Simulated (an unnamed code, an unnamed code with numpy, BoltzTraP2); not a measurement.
# KRbF2 (invented, alpha-NaFeO2 type): deformation potentials from strained cells, part 2 of 2

Wanted: volume and shear deformation potentials of KRbF2 (invented, alpha-NaFeO2 type), with elastic constants from the same runs. The cell was relaxed beforehand at this level; its volume lies 1.3 % over that of the starting entry.

unnamed code; DFT PBE, scalar-relativistic, plane waves, PAW.

So far. Step 5 (Strained cell: uniform, -0.5 %): The pressure is 0.41 GPa.

### Step 8. Strained cell: along z, +0.5 %

A stretch along z gives the potentials and stresses for that axis.

The cell differs from the one that the last finished run ended in (a 6.844 → 6.877 Å, b 6.844 → 6.877 Å, c 6.847 → 6.877 Å).

input.yaml

```yaml
crystal:
  lattice:
    - [1.9725207663, 1.1388353954, 6.4890477257]
    - [-1.9725207663, 1.1388353954, 6.4890477257]
    - [0.0, -2.2776707908, 6.4890477257]
  atoms:
    - { symbol: K, position: [1.0, 0.0, 0.0] }
    - { symbol: Rb, position: [0.5, 0.5, 0.5] }
    - { symbol: F, position: [0.2543258262, 0.2543258262, 0.2543258262] }
    - { symbol: F, position: [0.7456741738, 0.7456741738, 0.7456741738] }
kpoints:
  mp_grid: { grid: [6, 6, 6] }
hamiltonian:
  xc: pbe
scf:
  occupations: { method: gaussian, width: 0.01 }
  n_extra_bands: 7
output:
  forces: true
  stress: true
  eigenvalues: true
  eigenstates: { kpoints: [[0.0, 0.0, 0.0], [0.0, 0.0, 0.0]] }
  write_potential: true
  volumetric_format: npy
relax:
  adjacent_minimum: "off"
  f_tol: 0.002
  max_steps: 30
```

Command:

```
$ dft run input.yaml --threads 2 --pin off --max-ram 5120MiB --backend cpu --events-out ev --progress --plain --runs-dir out
```

Numbers of over 12 decimals in the logs are rounded to 6 here.

What it wrote:

```text
[...]
Crystal: 4 atoms, lattice volume = 87.461 Å³
Basis set: ecut = 420 eV, 1737 PW (Γ), FFT grids on a1−a2, a2, −a2+a3, exchange–correlation on 54×96×54 points (8 copies of the dense FFT grid, shifted against one another)
Bands: 23, of which v1, the nominal top of the filled ones, is band 16 counted from 1 (15 counted from 0)
Symmetry: 12 space group operations
[...]
--- Relaxed structure (3 steps of the walk, 2 accepted, 0 SCFs on fresh bases) ---
  F+E_penalty+E_count = -6427.02526337 eV   max|allowed force component| = 8.395e-6 eV/Å
  atoms:
    - { symbol: K, position: [1.0, 1.1102230246251565e-16, -5.551115123125783e-17] }
    - { symbol: Rb, position: [0.5, 0.5, 0.5] }
    - { symbol: F, position: [0.254280, 0.254280, 0.254280] }
    - { symbol: F, position: [0.745720, 0.745720, 0.745720] }
[key lines of the parts left out:]
SCF converged after 5 iterations
Free energy (F): -6427.025263 eV
Fermi energy:    4.236629 eV
P = ⅓ Tr σ = -0.1344 GPa (-1.344 kbar)
```

Wall time 5.3 s (2 threads of Intel Xeon Platinum 8259CL at 2.50GHz (Skylake/Cascade Lake), shared host); peak memory 0.44 GiB.

From the run's Fermi level; bands 1 to 16 are filled. Levels at the listed points:

| k1 | k2 | k3 | band 14 (eV) | band 15 (eV) | band 16 (eV) | band 17 (eV) | band 18 (eV) | band 19 (eV) |
| --- | --- | --- | --- | --- | --- | --- | --- | --- |
| 0 | 0 | 0 | -2.857 | -2.857 | -2.849 | 2.849 | 5.448 | 7.332 |
| 0 | 0 | 0 | -2.857 | -2.857 | -2.849 | 2.849 | 5.448 | 7.332 |

### Step 9. Strained cell: along z, -0.5 %

The opposite sign, so that central differences cancel the even orders.

The cell differs from the one that the last finished run ended in (a 6.877 → 6.816 Å, b 6.877 → 6.816 Å, c 6.877 → 6.816 Å, α 33.3 → 33.6°, β 33.3 → 33.6°, γ 33.3 → 33.6°).

Edit input.yaml of step 8 so:

```diff
@@ -2,5 +2,5 @@
   lattice:
-    - [1.9725207663, 1.1388353954, 6.4890477257]
-    - [-1.9725207663, 1.1388353954, 6.4890477257]
-    - [0.0, -2.2776707908, 6.4890477257]
+    - [1.9725207663, 1.1388353954, 6.4244800867]
+    - [-1.9725207663, 1.1388353954, 6.4244800867]
+    - [0.0, -2.2776707908, 6.4244800867]
   atoms:
```

What it wrote:

```text
[...]
Crystal: 4 atoms, lattice volume = 86.591 Å³
Basis set: ecut = 420 eV, 1713 PW (Γ), FFT grids on a1−a2, a2, −a2+a3, exchange–correlation on 54×96×54 points (8 copies of the dense FFT grid, shifted against one another)
Bands: 23, of which v1, the nominal top of the filled ones, is band 16 counted from 1 (15 counted from 0)
Symmetry: 12 space group operations
[...]
--- Relaxed structure (3 steps of the walk, 2 accepted, 0 SCFs on fresh bases) ---
  F+E_penalty+E_count = -6427.02520309 eV   max|allowed force component| = 1.567e-5 eV/Å
  atoms:
    - { symbol: K, position: [1.0, -5.551115123125783e-17, 0.0] }
    - { symbol: Rb, position: [0.500000, 0.500000, 0.500000] }
    - { symbol: F, position: [0.254361, 0.254361, 0.254361] }
    - { symbol: F, position: [0.745639, 0.745639, 0.745639] }
[key lines of the parts left out:]
SCF converged after 5 iterations
Free energy (F): -6427.025203 eV
Fermi energy:    4.329492 eV
P = ⅓ Tr σ = 0.1319 GPa (1.319 kbar)
```

The job ended after 5.5 s (2 threads; peak memory 0.41 GiB; 10 s of CPU time).

From the run's Fermi level; bands 1 to 16 are filled. Levels at the listed points:

| k1 | k2 | k3 | band 14 (eV) | band 15 (eV) | band 16 (eV) | band 17 (eV) | band 18 (eV) | band 19 (eV) |
| --- | --- | --- | --- | --- | --- | --- | --- | --- |
| 0 | 0 | 0 | -2.885 | -2.885 | -2.87 | 2.87 | 5.487 | 7.304 |
| 0 | 0 | 0 | -2.885 | -2.885 | -2.87 | 2.87 | 5.487 | 7.304 |

### Step 10. Deformation potentials

Levels of different cells share no zero. Differences between bands need none; single edges are taken against a deep semicore band.

This step: DFT PBE, scalar-relativistic, plane waves, PAW (unnamed code with numpy post-processing).

Numbers from this step:

```yaml
modulus_for_uniform_scaling_voigt: 26.5 GPa
conduction_volume_potential: -1.043 eV, from the deepest semicore band
valence_volume_potential: 3.636 eV, from the deepest semicore band
longitudinal_constants: 44.9, 44.9, 42.9 GPa, along x, y and z of the run's Cartesian frame, ions relaxed
bulk_modulus: 26.5 GPa
volume_deformation_potential_of_the_gap: -4.68 eV, dE_gap/dlnV
pressure_coefficient_of_the_gap: 176.3 meV/GPa
```

Central differences at +-0.005; hydro per unit volume strain; mean over a degenerate set; potential at the nuclei: smooth potential under a Gaussian of 0.2 Å, mean over atoms; neither reference gives absolute potentials; axial rows are left out, since a level close to the edge can cross it under strain. Deformation, by row:

| strain | band | point | kx (Å⁻¹) | ky (Å⁻¹) | kz (Å⁻¹) | dE/d(strain), from the electrostatic potential at the nuclei (eV) | the same from the deepest semicore band (eV) | lowest branch less the mean (eV) | highest branch less the mean (eV) |
| --- | --- | --- | --- | --- | --- | --- | --- | --- | --- |
| hydro | conduction | Γ | 0 | 0 | 0 | - | -1.043 | - | - |
| hydro | valence | Γ | 0 | 0 | 0 | - | 3.636 | - | - |

One per cent more volume, by uniform scaling, moves the gap of 5.72 eV by -47 meV.

### Step 11. What came out

| Item | Value |
| --- | --- |
| modulus for uniform scaling (Voigt) | 26.5 GPa |
| conduction volume potential | -1.043 eV, from the deepest semicore band |
| valence volume potential | 3.636 eV, from the deepest semicore band |
| longitudinal constants | 44.9, 44.9, 42.9 GPa, along x, y and z of the run's Cartesian frame, ions relaxed |
| bulk modulus | 26.5 GPa |
| volume deformation potential of the gap | -4.68 eV, dE_gap/dlnV |
| pressure coefficient of the gap | 176.3 meV/GPa |

**Reading.** The gap changes by -4.68 eV per unit of uniform volume strain, and by 176 meV per GPa of hydrostatic pressure. Uniform shrinking of the cell opens the gap. Differences between bands need no reference. Shifts of a single edge depend on the reference, and the one used here is not absolute. Spin–orbit coupling is left out, which can shift and split bands of the heavier elements. The structure was built on a prototype and is not known to exist; its stability against other structures was not tested. Heavy hole masses rest on level differences of a few meV, which the changing plane-wave count disturbs at this cutoff; they can be off by a quarter.

[Launcher and loader lines and one remark on files are left out of these logs.]

[Logs are printed without paths, hosts, clocks, repeated set-up lines and the standing remarks that a program may print on its own settings, such as how far it seeks lower states.]

[Hosts, paths, dates, database ids (printed as entryN), source tags and the programs' standing remarks are cut or masked in the printed files.]
